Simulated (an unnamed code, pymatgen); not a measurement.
**An unknown phase: cell and symmetry from its lines**

A single-phase powder gives the lines below with neutrons of λ = 1.225 Å. Its formula is TiBeGa. Its calculated density is 5.23 g/cm³.

The pattern is calculated, not measured: kinematic powder neutron diffraction, constant wavelength, bound coherent scattering lengths of natural elements, Lorentz factor 1/(sin² θ cos θ), nuclear scattering alone (pymatgen; no thermal factor). Listed are lines of intensity 0.1 or more between 0° and 80°.

```tsv
2θ (°)	I
20.580	72.0
23.862	51.2
31.711	8.9
36.045	27.9
41.863	19.0
43.691	100.0
48.756	4.1
48.845	5.4
53.538	25.0
56.407	23.0
62.107	5.6
62.183	22.2
64.807	10.5
66.244	18.1
70.111	47.6
76.454	8.4
76.660	7.1
77.796	29.5
```

Find the lattice, the cell and the symmetry.

The lines index on hexagonal axes, where 1/d² = 4(h² + hk + k²)/(3a²) + l²/c². Least squares over the listed lines gives 4/(3a²) = 0.085051 and 1/c² = 0.113919 Å⁻².

| 2θ (°) | 1/d² obs | hkl | 1/d² calc |
| --- | --- | --- | --- |
| 20.580 | 0.08505 | 100 | 0.08505 |
| 23.862 | 0.11392 | 001 | 0.11392 |
| 31.711 | 0.19897 | 101 | 0.19897 |
| 36.045 | 0.25515 | 110 | 0.25515 |
| 41.863 | 0.34020 | 200 | 0.34020 |
| 43.691 | 0.36908 | 111 | 0.36907 |
| 48.756 | 0.45412 | 201 | 0.45412 |
| 48.845 | 0.45568 | 002 | 0.45568 |
| 53.538 | 0.54072 | 102 | 0.54073 |
| 56.407 | 0.59537 | 210 | 0.59536 |
| 62.107 | 0.70928 | 211 | 0.70928 |
| 62.183 | 0.71084 | 112 | 0.71083 |
| 64.807 | 0.76546 | 300 | 0.76546 |
| 66.244 | 0.79588 | 202 | 0.79588 |
| 70.111 | 0.87937 | 301 | 0.87938 |
| 76.454 | 1.02061 | 220 | 1.02061 |
| 76.660 | 1.02527 | 003 | 1.02527 |
| 77.796 | 1.05104 | 212 | 1.05103 |

Cell: a = 3.9594 Å, c = 2.9628 Å; volume 40.2 Å³.

In the true structure no condition holds for general hkl: the lattice is primitive. The space group sets no further condition on zones or rows. Absences alone leave P3, P-3, P312, P321, P3m1, P31m, P-31m, P-3m1, P6, P-6, P6/m, P622, P6mm, P-6m2, P-62m and P6/mmm; intensities must choose among them.

Z = ρV/(1.6605 M) = 5.23 × 40.2/(1.6605 × 126.60) = 1.00, so Z = 1.

Structure used (TiBeGa, P-6m2 (no. 187)):

| site | atom | x | y | z |
| --- | --- | --- | --- | --- |
| 1f | Ga | 2/3 | 1/3 | 1/2 |
| 1a | Ti | 0 | 0 | 0 |
| 1d | Be | 1/3 | 2/3 | 1/2 |

A made-up structure: cell and coordinates come from a PBE relaxation of a made-up starting structure.

Run times and hardware (TiBeGa), all on 4 threads of Arm Neoverse V1, shared host:

| program | run | level | atoms | k-mesh | cutoff | wall time |
| --- | --- | --- | --- | --- | --- | --- |
| pymatgen | neutron powder pattern | – | – | – | – | 1.4 s |
| unnamed code | cell relaxation | PBE | 3 | 9×9×7 | 420 eV | 11 s |

[Logs are printed without paths, hosts, clocks, repeated set-up lines and the standing remarks that a program may print on its own settings, such as how far it seeks lower states.]

[A formula made up here can match a known compound.]
